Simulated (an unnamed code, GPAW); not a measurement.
# Work function of puckered SnS monolayer at several levels

Aim: the work function of both faces of puckered SnS monolayer, and its spread over functionals and bases. Where a layer proves gapped, the work function hangs on where the smearing puts the Fermi level, and the band edges take its place.

Calculated with GPAW 26.7.0 and the unnamed code; unnamed-code plane waves; layer without images along its normal, relaxation of atoms and in-plane cell; PAW set soft_1, in the first sound run; inputs show where later runs differ.

## 1. Set-up

The cell holds 4 atoms: 2 Sn and 2 S. Its edges and angles: a = 4.300 Å, b = 4.080 Å, c = 18.638 Å, α = 90.0°, β = 90.0°, γ = 90.0°. Vacuum lies along c.

## 2. Relaxation

Forces are removed first; all later runs use this geometry.

input.yaml

```yaml
crystal:
  lattice:
    - [4.3, 0.0, 0.0]
    - [0.0, 4.08, 0.0]
    - [0.0, 0.0, 18.6376000003]
  atoms:
    - { symbol: Sn, position: [0.06, 0.0, 0.4292398163] }
    - { symbol: S, position: [0.44, 0.5, 0.434605314] }
    - { symbol: S, position: [0.94, 0.0, 0.565394686] }
    - { symbol: Sn, position: [0.56, 0.5, 0.5707601837] }
  periodic: [true, true, false]
kpoints:
  mp_grid: { grid: [7, 7, 1] }
hamiltonian:
  xc: pbe
  pseudopotentials: { kind: paw, paw: { folder: soft_1 } }
scf:
  occupations: { method: fermi_dirac, width: 0.05 }
relax:
  f_tol: 0.01
  max_steps: 90
  cell: {}
```

Started as:

```bash
$ dft run input.yaml --threads 4 --pin off --max-ram 8192MiB --backend cpu --events-out ev --progress --plain --runs-dir out
```

Numbers of over 12 decimals in the logs are rounded to 6 here.

Output:

```text
Warning: crystal.periodic: the lattice vector that does not repeat stood 0.000° off the slab's normal, 18.638 Å along it as the deck builds it. The run solves the slab on a vector along the normal, 29.075 Å long, with every atom where it was (on the deck's vector they left 16.00 Å outside them, and the widest stretch free of ions among them is 2.44 Å). A fractional position that the run reports is one of the run's ce [...]
crystal.periodic: the lattice vector that does not repeat stood 0.000° off the slab's normal, 18.638 Å along it as the deck builds it. The run solves the slab on a vector along the normal, 29.075 Å long, with every atom where it was (on the deck's vector they left 16.00 Å outside them, and the widest stretch free of ions among them is 2.44 Å). A fractional position that the run reports is one of the run's cell, which [...]
Engine: dft, aarch64-unknown-linux-gnu
Pseudopotentials: kind: paw
Pseudopotential: Sn, paw, valence charge 14, recommended cutoff 420 eV (normal), soft_1/Sn.paw
Pseudopotential: S, paw, valence charge 6, recommended cutoff 420 eV (normal), soft_1/S.paw
Functional definition: PBE
  parameter kappa = 0.804
  parameter beta = 0.066725
  exchange = pbe_x(kappa = kappa, mu = beta*pi^2/3)
  correlation = pbe_c(beta = beta)
Crystal: 4 atoms, lattice volume = 510.095 Å³
Basis set: ecut = 420 eV, 9943 PW (Γ), exchange–correlation on 60×60×400 points (8 copies of the dense FFT grid, shifted against one another)
Bands: 24, of which v1, the nominal top of the filled ones, is band 20 counted from 1 (19 counted from 0)
Symmetry: 4 space group operations
Space group: Pmn21 (ITA 31), of the structure as read, at distance tolerance 8.0e-5 Å
k-points: 16 of 49 (time reversal used)
Non-local potential: Sn, projectors of the file, l = 0: 2, l = 1: 2, l = 2: 2, l = 3: 1
Non-local potential: S, projectors of the file, l = 0: 2, l = 1: 2, l = 2: 1
PAW form: soft (Blöchl's): semilocal exchange-correlation on the pseudo side does not see the compensation charge
PAW one-centre angular grid: Sn, 590 points (default); XC on 64 Gauss nodes
PAW one-centre angular grid: S, 110 points (default); XC on 64 Gauss nodes
Initial density: superposition of atomic densities (neutral atoms: chi_scale 0, normalization atom)
Initial wavefunctions: pseudopotential atomic-orbital guess
Functional: x = pbe(κ = 0.804, μ = 0.219515), c = pbe(β = 0.066725)
SCF iter   1: F=—  HF=-13854.966223 eV  |F-HF|=—  |Δ(HF+E_count)|=         —  Δρ=1.62e-2  dr2=2.76e0  ethr=3.10e-3  ⟨swp⟩=13.8  Hψ=2923  notcnv=0
preconditioner: auto → Resta (q_TF=auto, 1.785 Å⁻¹)  ε∞=1.4  [insulator: Δε(μ)=1.785 eV  Ē_g=16.065 eV  σ=0.050 eV  W_gap=1.00  n_scr=52 (ndim 8)  ℏωp=10.4 eV  f_vac=0.745  D(μ)=0.00/eV (n_scr^D=0)  ε∞_Penn≈1.4  vacuum switching on, ρ_ref=1.9e-2 e/Å³]
SCF iter   2: F=—  HF=-13854.234783 eV  |F-HF|=—  |Δ(HF+E_count)|=   7.31e-1  Δρ=7.17e-3  dr2=2.50e-1  ethr=3.10e-3  ⟨swp⟩=4.1  Hψ=878  notcnv=0
SCF iter   3: F=—  HF=-13854.194206 eV  |F-HF|=—  |Δ(HF+E_count)|=   4.06e-2  Δρ=3.13e-3  dr2=4.23e-2  ethr=6.26e-4  ⟨swp⟩=3.2  Hψ=759  notcnv=0
SCF iter   4: F=—  HF=-13854.196926 eV  |F-HF|=—  |Δ(HF+E_count)|=   2.72e-3  Δρ=9.22e-4  dr2=6.72e-3  ethr=1.06e-4  ⟨swp⟩=3.2  Hψ=760  notcnv=0
SCF iter   5: F=—  HF=-13854.196486 eV  |F-HF|=—  |Δ(HF+E_count)|=   4.40e-4  Δρ=2.62e-4  dr2=2.66e-4  ethr=1.68e-5  ⟨swp⟩=3.2  Hψ=849  notcnv=0
SCF iter   6: F=—  HF=-13854.196517 eV  |F-HF|=—  |Δ(HF+E_count)|=   3.14e-5  Δρ=5.06e-5  dr2=1.54e-5  ethr=6.66e-7  ⟨swp⟩=2.9  Hψ=810  notcnv=0
SCF iter   7: F=—  HF=-13854.196503 eV  |F-HF|=—  |Δ(HF+E_count)|=   1.39e-5  Δρ=1.64e-5  dr2=1.03e-6  ethr=3.86e-8  ⟨swp⟩=3.2  Hψ=861  notcnv=0
SCF iter   8: F=-13854.196505 eV  HF=-13854.196505 eV  |F-HF|=6.41e-8  |Δ(HF+E_count)|=   1.17e-6  Δρ=3.46e-6  dr2=4.35e-8  ethr=2.50e-10  ⟨swp⟩=8.3  Hψ=2172  notcnv=0
SCF 1 converged in 8 iterations: F = -13854.196505 eV  dr2 = 4.35e-8
  greatest PAW one-centre occupation: 0.992 electrons in one spin orbital (limit 2), on the Sn atom at site 3 (counted from 0), in its partial waves of l = 2
relax step   1: F+E_penalty+E_count = -13854.19650472 eV  Δ(F+E_penalty+E_count) = +0.000e0 eV  max|allowed force component| = 6.427e-1 eV/Å  Δτ_max = 0.0000 Å  P = +2.347 N/m  Ω = 510.095 Å³  fix = [c, alpha, beta]  reactions: c +0.000 N/m  (8 SCF iters, dr2 threshold 1.00e-7 eV, accepted)
Crystal: 4 atoms, lattice volume = 515.477 Å³
Basis set: ecut = 420 eV, 10039 PW (Γ), exchange–correlation on 60×60×400 points (8 copies of the dense FFT grid, shifted against one another)
Initial density: handed on by an earlier stage of this run
Initial wavefunctions: those handed on with the density
iter 1 solved again at ethr=4.17e-4 eV; its pass at ethr=3.10e-3 eV (dr2=1.67e-1 eV) is discarded
SCF iter   1: F=—  HF=-13854.359730 eV  |F-HF|=—  |Δ(HF+E_count)|=         —  Δρ=4.34e-3  dr2=1.73e-1  ethr=4.17e-4  ⟨swp⟩=2.0  Hψ=3246  notcnv=0
preconditioner: auto → Resta (q_TF=auto, 1.782 Å⁻¹)  ε∞=1.4  [insulator: Δε(μ)=1.645 eV  Ē_g=15.819 eV  σ=0.050 eV  W_gap=1.00  n_scr=52 (ndim 8)  ℏωp=10.3 eV  f_vac=0.750  D(μ)=0.00/eV (n_scr^D=0)  ε∞_Penn≈1.4  vacuum switching on, ρ_ref=1.8e-2 e/Å³]
SCF iter   2: F=—  HF=-13854.329218 eV  |F-HF|=—  |Δ(HF+E_count)|=   3.05e-2  Δρ=2.73e-3  dr2=4.29e-2  ethr=4.17e-4  ⟨swp⟩=4.3  Hψ=955  notcnv=0
SCF iter   3: F=—  HF=-13854.324450 eV  |F-HF|=—  |Δ(HF+E_count)|=   4.77e-3  Δρ=1.21e-3  dr2=7.49e-3  ethr=1.07e-4  ⟨swp⟩=3.6  Hψ=851  notcnv=0
SCF iter   4: F=—  HF=-13854.324535 eV  |F-HF|=—  |Δ(HF+E_count)|=   8.53e-5  Δρ=5.38e-4  dr2=1.46e-3  ethr=1.87e-5  ⟨swp⟩=2.6  Hψ=602  notcnv=0
SCF iter   5: F=—  HF=-13854.324528 eV  |F-HF|=—  |Δ(HF+E_count)|=   7.01e-6  Δρ=1.23e-4  dr2=7.01e-5  ethr=3.65e-6  ⟨swp⟩=3.0  Hψ=786  notcnv=0
SCF iter   6: F=—  HF=-13854.324544 eV  |F-HF|=—  |Δ(HF+E_count)|=   1.57e-5  Δρ=1.79e-5  dr2=1.66e-6  ethr=1.75e-7  ⟨swp⟩=2.9  Hψ=805  notcnv=0
SCF iter   7: F=-13854.324544 eV  HF=-13854.324544 eV  |F-HF|=7.46e-9  |Δ(HF+E_count)|=   5.74e-7  Δρ=2.74e-6  dr2=4.68e-8  ethr=1.00e-9  ⟨swp⟩=8.0  Hψ=2115  notcnv=0
SCF 2 converged in 7 iterations: F = -13854.324544 eV  dr2 = 4.68e-8
  greatest PAW one-centre occupation: 0.992 electrons in one spin orbital (limit 2), on the Sn atom at site 0 (counted from 0), in its partial waves of l = 2
relax step   2: F+E_penalty+E_count = -13854.32454417 eV  Δ(F+E_penalty+E_count) = -1.280e-1 eV  max|allowed force component| = 3.972e-1 eV/Å  Δτ_max = 0.1944 Å  P = -0.788 N/m  Ω = 515.477 Å³  energy of the carried Pulay correction = -1.020e-4 eV  fix = [c, alpha, beta]  reactions: c -0.000 N/m  (7 SCF iters, dr2 threshold 4.00e-7 eV, accepted)
Crystal: 4 atoms, lattice volume = 512.665 Å³
Basis set: ecut = 420 eV, 9983 PW (Γ), exchange–correlation on 60×60×400 points (8 copies of the dense FFT grid, shifted against one another)
iter 1 solved again at ethr=3.28e-5 eV; its pass at ethr=3.10e-3 eV (dr2=1.31e-2 eV) is discarded
SCF iter   1: F=—  HF=-13854.354293 eV  |F-HF|=—  |Δ(HF+E_count)|=         —  Δρ=1.16e-3  dr2=1.22e-2  ethr=3.28e-5  ⟨swp⟩=2.5  Hψ=2863  notcnv=0
preconditioner: auto → Resta (q_TF=auto, 1.783 Å⁻¹)  ε∞=1.4  [insulator: Δε(μ)=1.552 eV  Ē_g=16.010 eV  σ=0.050 eV  W_gap=1.00  n_scr=52 (ndim 8)  ℏωp=10.4 eV  f_vac=0.757  D(μ)=0.00/eV (n_scr^D=0)  ε∞_Penn≈1.4  vacuum switching on, ρ_ref=1.9e-2 e/Å³]
SCF iter   2: F=—  HF=-13854.352265 eV  |F-HF|=—  |Δ(HF+E_count)|=   2.03e-3  Δρ=7.55e-4  dr2=2.92e-3  ethr=3.05e-5  ⟨swp⟩=3.4  Hψ=868  notcnv=0
SCF iter   3: F=—  HF=-13854.351908 eV  |F-HF|=—  |Δ(HF+E_count)|=   3.57e-4  Δρ=3.43e-4  dr2=4.75e-4  ethr=7.29e-6  ⟨swp⟩=3.9  Hψ=822  notcnv=0
SCF iter   4: F=—  HF=-13854.351927 eV  |F-HF|=—  |Δ(HF+E_count)|=   1.84e-5  Δρ=1.45e-4  dr2=8.71e-5  ethr=1.19e-6  ⟨swp⟩=2.3  Hψ=544  notcnv=0
SCF iter   5: F=—  HF=-13854.351950 eV  |F-HF|=—  |Δ(HF+E_count)|=   2.32e-5  Δρ=3.12e-5  dr2=4.44e-6  ethr=2.18e-7  ⟨swp⟩=2.9  Hψ=825  notcnv=0
SCF iter   6: F=-13854.351951 eV  HF=-13854.351951 eV  |F-HF|=2.02e-8  |Δ(HF+E_count)|=   9.43e-7  Δρ=4.50e-6  dr2=9.46e-8  ethr=1.00e-9  ⟨swp⟩=6.0  Hψ=2437  notcnv=0
SCF 3 converged in 6 iterations: F = -13854.351951 eV  dr2 = 9.46e-8
relax step   3: F+E_penalty+E_count = -13854.35195100 eV  Δ(F+E_penalty+E_count) = -2.741e-2 eV  max|allowed force component| = 7.308e-2 eV/Å  Δτ_max = 0.0624 Å  P = -0.012 N/m  Ω = 512.665 Å³  energy of the carried Pulay correction = -4.882e-5 eV  fix = [c, alpha, beta]  reactions: c -0.000 N/m  (6 SCF iters, dr2 threshold 4.00e-7 eV, accepted)
[...]
relax step   4: F+E_penalty+E_count = -13854.35304633 eV  Δ(F+E_penalty+E_count) = -1.095e-3 eV  max|allowed force component| = 1.581e-2 eV/Å  Δτ_max = 0.0076 Å  P = +0.035 N/m  Ω = 512.341 Å³  energy of the carried Pulay correction = -4.268e-5 eV  fix = [c, alpha, beta]  reactions: c +0.000 N/m  (5 SCF iters, dr2 threshold 3.34e-7 eV, accepted)
[...]
relax step   5: F+E_penalty+E_count = -13854.35313183 eV  Δ(F+E_penalty+E_count) = -8.551e-5 eV  max|allowed force component| = 1.465e-2 eV/Å  Δτ_max = 0.0038 Å  P = +0.038 N/m  Ω = 511.526 Å³  energy of the carried Pulay correction = -2.722e-5 eV  fix = [c, alpha, beta]  reactions: c +0.000 N/m  (5 SCF iters, dr2 threshold 1.56e-8 eV, accepted)
[...]
relax step   6: F+E_penalty+E_count = -13854.35319254 eV  Δ(F+E_penalty+E_count) = -6.071e-5 eV  max|allowed force component| = 5.669e-4 eV/Å  Δτ_max = 0.0028 Å  P = -0.007 N/m  Ω = 511.939 Å³  energy of the carried Pulay correction = -3.506e-5 eV  fix = [c, alpha, beta]  reactions: c -0.000 N/m  (5 SCF iters, dr2 threshold 1.34e-8 eV, accepted)
Initial wavefunctions: pseudopotential atomic-orbital guess (no wavefunctions were taken with the density)
iter 1 solved again at ethr=1.19e-6 eV; its pass at ethr=3.10e-3 eV (dr2=4.77e-4 eV) is discarded
SCF iter   1: F=—  HF=-13854.353084 eV  |F-HF|=—  |Δ(HF+E_count)|=         —  Δρ=7.98e-6  dr2=5.35e-8  ethr=1.19e-6  ⟨swp⟩=5.8  Hψ=4285  notcnv=0
eigensolver tolerance schedule: the retry pair's looser diagonalisation over-reported the residual by 8910.27 of it (diagonalisation noise at an unbounded share of the residual, at the tolerance the schedule requests for it); recorded, not acted on — ethr = c·dr2/N_el stays at c = 1.0e-1
preconditioner: auto → Resta (q_TF=auto, 1.784 Å⁻¹)  ε∞=1.4  [insulator: Δε(μ)=1.566 eV  Ē_g=15.996 eV  σ=0.050 eV  W_gap=1.00  n_scr=52 (ndim 8)  ℏωp=10.4 eV  f_vac=0.756  D(μ)=0.00/eV (n_scr^D=0)  ε∞_Penn≈1.4  vacuum switching on, ρ_ref=1.9e-2 e/Å³]
SCF iter   2: F=—  HF=-13854.353178 eV  |F-HF|=—  |Δ(HF+E_count)|=   9.49e-5  Δρ=4.15e-6  dr2=3.68e-8  ethr=1.34e-10  ⟨swp⟩=5.8  Hψ=1468  notcnv=0
SCF iter   3: F=—  HF=-13854.353193 eV  |F-HF|=—  |Δ(HF+E_count)|=   1.40e-5  Δρ=2.97e-6  dr2=4.43e-9  ethr=9.21e-11  ⟨swp⟩=2.6  Hψ=631  notcnv=0
SCF iter   4: F=—  HF=-13854.353222 eV  |F-HF|=—  |Δ(HF+E_count)|=   2.97e-5  Δρ=5.27e-7  dr2=8.76e-10  ethr=1.11e-11  ⟨swp⟩=3.8  Hψ=890  notcnv=0
SCF iter   5: F=—  HF=-13854.353224 eV  |F-HF|=—  |Δ(HF+E_count)|=   1.81e-6  Δρ=1.74e-7  dr2=1.37e-10  ethr=2.19e-12  ⟨swp⟩=3.6  Hψ=875  notcnv=0
SCF iter   6: F=-13854.353224 eV  HF=-13854.353224 eV  |F-HF|=2.96e-9  |Δ(HF+E_count)|=   3.84e-7  Δρ=4.54e-8  dr2=1.36e-11  ethr=1.00e-12  ⟨swp⟩=9.4  Hψ=2963  notcnv=0
SCF 7 converged in 6 iterations: F = -13854.353224 eV  dr2 = 1.36e-11
relax step   7: F+E_penalty+E_count = -13854.35322439 eV  Δ(F+E_penalty+E_count) = -3.185e-5 eV  max|allowed force component| = 5.798e-4 eV/Å  Δτ_max = 0.0000 Å  P = -0.008 N/m  Ω = 511.939 Å³  fix = [c, alpha, beta]  reactions: c -0.000 N/m  stress off target by 8.44e-3 N/m on what of the cell is left free  SCF on the basis re-selected at this cell (its energy is not comparable with the rows above)  (6 SCF iters)
basis re-selected at this cell: Δ(F+E_penalty+E_count) = -3.185e-5 eV, ΔP = -0.001 N/m vs the last step (what re-selecting the basis moved, of the pressure what is left beyond the Pulay correction that the steps carried, after the strain that the cell walked since its last selection, with what the two solves' SCF thresholds leave and, on support functions, any second-order correction that the steps lacked; it is no m [...]
SCF converged after 6 iterations
Free energy (F): -13854.353224 eV
Harris-Foulkes:  -13854.353224 eV  (|F-HF|=2.96e-9)
Internal energy: -13854.353224 eV  (E = F + TS)
E sigma→0 (E₀):  -13854.353224 eV
Entropy (-TS):   -0.000000 eV (-0.000 meV/atom)
Fermi energy:    -3.915488 eV
--- Per-component energies (eV) ---
  E_band       = -703.345034
  E_kinetic    = 541.344060
  E_local      = -48789.703745  (includes V_loc(G=0)·N_el)
  E_nonlocal   = 359.184691
  E_hartree    = 24085.443679
  E_xc         = -427.893998
  E_vxc        = -323.098759  (∫ρ·V_xc dr)
  E_paw        = -9953.093471  (= ΣΔE_a)
  E_vpaw       = -661.959470  (= ΣTr[D̂ρ^β])
  E_aug_tail   = 0.000591  (compensation charges beyond the density's cutoff)
  E_ewald      = 20330.364968
  E_smearing   = -0.000000  (= −TS)
  E_closure    = -0.000000  (closes the sum)
  Σ components = -13854.353224   (vs F -13854.353224, Δ=0.00e0)
--- Forces (eV/Å), atoms counted from 1 ---
  atom   1  Sn     0.00057991    -0.00000000    -0.00047964
  atom   2  S     -0.00057979     0.00000000     0.00014161
  atom   3  S     -0.00057979     0.00000000    -0.00014161
  atom   4  Sn     0.00057991    -0.00000000     0.00047964
  max |Σ_I F_I| component: 2.42e-7 eV/Å
--- 2D stress c σ (N/m, compression-positive) ---
       -0.008441      -0.000000      -0.000000
       -0.000000      -0.007033      -0.000000
       -0.000000      -0.000000      -0.000000
  P = ½ c Tr σ = -0.0077 N/m
--- Relaxed structure (6 steps of the walk, 6 accepted, 1 SCFs on fresh bases) ---
  F+E_penalty+E_count = -13854.35322439 eV   max|allowed force component| = 5.798e-4 eV/Å   (the final SCF, on the basis selected at the relaxed cell)
  cell:  # Å, volume = 511.9393 Å³
    - [4.321795, 0, 0]
    - [0, 4.074099, 0]
    - [0, 0, 29.075200]
  atoms:
    - { symbol: Sn, position: [0.041384, -1.4977992854061469e-18, 0.271362] }
    - { symbol: S, position: [0.458616, 0.500000, 0.281361] }
    - { symbol: S, position: [0.958616, -1.0971806790220263e-18, 0.359652] }
    - { symbol: Sn, position: [0.541384, 0.500000, 0.369651] }
```

Elapsed: 49 s, on 4 threads of Arm Neoverse N1, shared host; peak memory 0.75 GiB.

The steps of the relaxation:

```tsv
step	energy less that of the first step (eV)	largest force component (eV/Å)	volume (Å³)
1	0.0000	0.6427	510.10
2	-0.1280	0.3972	515.48
3	-0.1554	0.0731	512.66
4	-0.1565	0.0158	512.34
5	-0.1566	0.0146	511.53
6	-0.1567	0.0006	511.94
7*	-0.1567	0.0006	511.94
```

Relaxation steps marked * repeat the geometry before them on a plane-wave basis chosen anew for their cell, so energy and pressure can jump there.

The run keeps the 4 symmetry operations that it works with, so distortions that break them were not tested.

```tsv
cell as run	before	after	change
a (Å)	4.300	4.322	+0.5 %
b (Å)	4.080	4.074	-0.1 %
```

The atoms that moved most (Å, along periodic axes as changes of fractional coordinates times the final cell, across vacuum about the mean position):

```tsv
atom	dx	dy	dz	length
Sn4	-0.080	0.000	0.110	0.136
Sn1	-0.080	0.000	-0.110	0.136
S3	0.080	0.000	-0.081	0.114
S2	0.080	0.000	0.081	0.114
```

The relaxed structure:

```xyz
4
Lattice="4.3218 0.0000 0.0000 0.0000 4.0741 0.0000 0.0000 0.0000 29.0752" Properties=species:S:1:pos:R:3
Sn    0.1789    0.0000    7.8899
S     1.9820    2.0370    8.1806
S     4.1429    0.0000   10.4570
Sn    2.3398    2.0370   10.7477
```

Numbers from this step:

```
free energy         : -13854.3532 eV
gap by band count   : 1.566 eV
symmetry operations : 4
```

The relaxation lowered the energy of the cell by 0.157 eV.

## 3. Plane waves, PBE

The work function is the vacuum plateau of the electrostatic potential less the Fermi level; a dipole layer lets the two faces have plateaus of their own.

This step: GPAW, PAW setups; slab in vacuum (GPAW 26.7.0).

The cell differs from the one that the last finished run ended in (c 29.075 → 18.858 Å).

run.py

```python
import json
import numpy as np
from ase import Atoms
from gpaw import GPAW, PW

slab = Atoms(
    ['Sn', 'S', 'S', 'Sn'],
    positions=[
        [0.17885, -0.00000, 8.00000],
        [1.98204, 2.03705, 8.29073],
        [4.14294, -0.00000, 10.56704],
        [2.33975, 2.03705, 10.85777]],
    cell=[[4.3218, -0.0, -0.0], [-0.0, 4.0741, -0.0], [-0.0, -0.0, 18.8578]],
    pbc=[True, True, False])

slab.calc = GPAW(mode=PW(400), xc='PBE', kpts={'size': (7, 7, 1), 'gamma': True},
                 occupations={'name': 'fermi-dirac', 'width': 0.05}, nbands='200%',
                 convergence={'density': 1e-05}, maxiter=200,
                 poissonsolver={'dipolelayer': 'xy'},
                 symmetry={'tolerance': 1e-3}, txt='slab.txt')
result = {}
energy = slab.get_potential_energy()
fermi = slab.calc.get_fermi_level()
v = slab.calc.get_electrostatic_potential().mean((0, 1)) - fermi
n = slab.calc.get_pseudo_density().mean((0, 1))
L = slab.cell[2, 2]
z = np.arange(len(v)) * L / len(v)
low, high = slab.positions[:, 2].min(), slab.positions[:, 2].max()
below, above = np.interp([low - 5.8, high + 5.8], z, v)
slopes = [np.interp(x, z, np.gradient(v, z)) for x in (low - 5.8, high + 5.8)]
eps = np.array([[slab.calc.get_eigenvalues(k, s) for k in range(len(slab.calc.get_ibz_k_points()))]
                for s in range(slab.calc.get_number_of_spins())]) - fermi
top, bottom = eps[eps < 0].max(), eps[eps > 0].min()
dipole = slab.get_dipole_moment()[2]
print(f'energy {energy:.4f} eV, Fermi level {fermi:.4f} eV, dipole {dipole:.5f} e A')
print(f'potential 5.8 A off the faces, from the Fermi level: lower {below:.4f} eV, upper {above:.4f} eV')
print(f'slope of the potential there: lower {slopes[0]:.5f}, upper {slopes[1]:.5f} eV/A')
print(f'nearest levels on the mesh: {top:.4f} and {bottom:.4f} eV')
print('magnetic moment', round(slab.get_magnetic_moment(), 3))
result.update(energy=energy, fermi=fermi, dipole=dipole, below=below, above=above, slopes=slopes, edges=[top, bottom],
              z=z.tolist(), v=v.tolist(), n=n.tolist(), positions=slab.positions.tolist(),
              forces=slab.get_forces(apply_constraint=False).tolist(), moments=slab.get_magnetic_moments().tolist())
json.dump(result, open('result.json', 'w'))
```

Started as:

```bash
$ OMP_NUM_THREADS=1 OPENBLAS_NUM_THREADS=1 python run.py
```

Output:

```text
energy -17.6708 eV, Fermi level -0.9229 eV, dipole 0.00002 e A
potential 5.8 A off the faces, from the Fermi level: lower 3.9232 eV, upper 3.9233 eV
slope of the potential there: lower -0.00005, upper 0.00005 eV/A
nearest levels on the mesh: -0.7772 and 0.7764 eV
magnetic moment 0.0
```

Numbers from this step:

| Quantity | Value |
| --- | --- |
| dipole along the normal | 1.57e-5 e·Å |
| levels nearest the Fermi level on the mesh | -0.7772, 0.7764 eV from the Fermi level |
| upper work function | 3.923 eV |
| lower work function | 3.923 eV |
| upper ionisation energy | 4.701 eV |

The electrostatic potential energy of an electron (without an applied field's), less the Fermi level, planar mean by z:

```tsv
z (Å)	electrostatic potential energy of an electron (without an applied field's), less the Fermi level, planar mean (eV)
0.0	3.92
0.5	3.92
1.0	3.92
1.5	3.92
2.0	3.92
2.5	3.92
3.0	3.92
3.5	3.92
4.0	3.92
4.5	3.92
5.0	3.91
5.5	3.88
6.0	3.76
6.5	3.28
7.0	1.39
7.5	-5.30
8.0	-17.1
8.5	-13.1
9.0	-1.04
9.5	1.50
10.0	-3.38
10.5	-17.0
11.0	-14.1
11.5	-2.60
12.0	2.20
12.5	3.49
13.0	3.81
13.5	3.90
14.0	3.92
14.5	3.92
15.0	3.92
15.5	3.92
16.0	3.92
16.5	3.92
17.0	3.92
17.5	3.92
18.0	3.92
18.5	3.92
```

Pseudo valence density, planar mean against z:

```tsv
z (Å)	pseudo valence density, planar mean (e/Å³)
0.00	0
0.63	0
1.26	0
1.89	0
2.51	0
3.14	2.8e-6
3.77	1.5e-5
4.40	8.2e-5
5.24	8.3e-4
5.87	0.00473
6.50	0.0264
7.12	0.140
7.75	0.764
8.38	0.591
9.01	0.214
9.64	0.163
10.27	0.412
10.90	1.01
11.52	0.242
12.15	0.0460
12.78	0.00842
13.41	0.00148
14.25	1.5e-4
14.88	2.6e-5
15.51	4.8e-6
16.13	1.1e-6
16.76	0
17.39	0
18.02	0
18.65	0
```

The layer is gapped, so the Fermi level lies somewhere inside the gap, set by smearing and numerics, and these work functions are no property of the material; the band edges below the vacuum level are. The potential is flat to 5.3e-5 eV/Å where it is read, so the vacuum is wide enough. The geometry is the other program's minimum; here the largest force on a free atom is 0.014 eV/Å.

[end of part 1 of 2]

[Logs are printed without paths, hosts, clocks, repeated set-up lines and the standing remarks that a program may print on its own settings, such as how far it seeks lower states.]

[Hosts, paths, dates, database ids (printed as entryN), source tags and the programs' standing remarks are cut or masked in the printed files.]
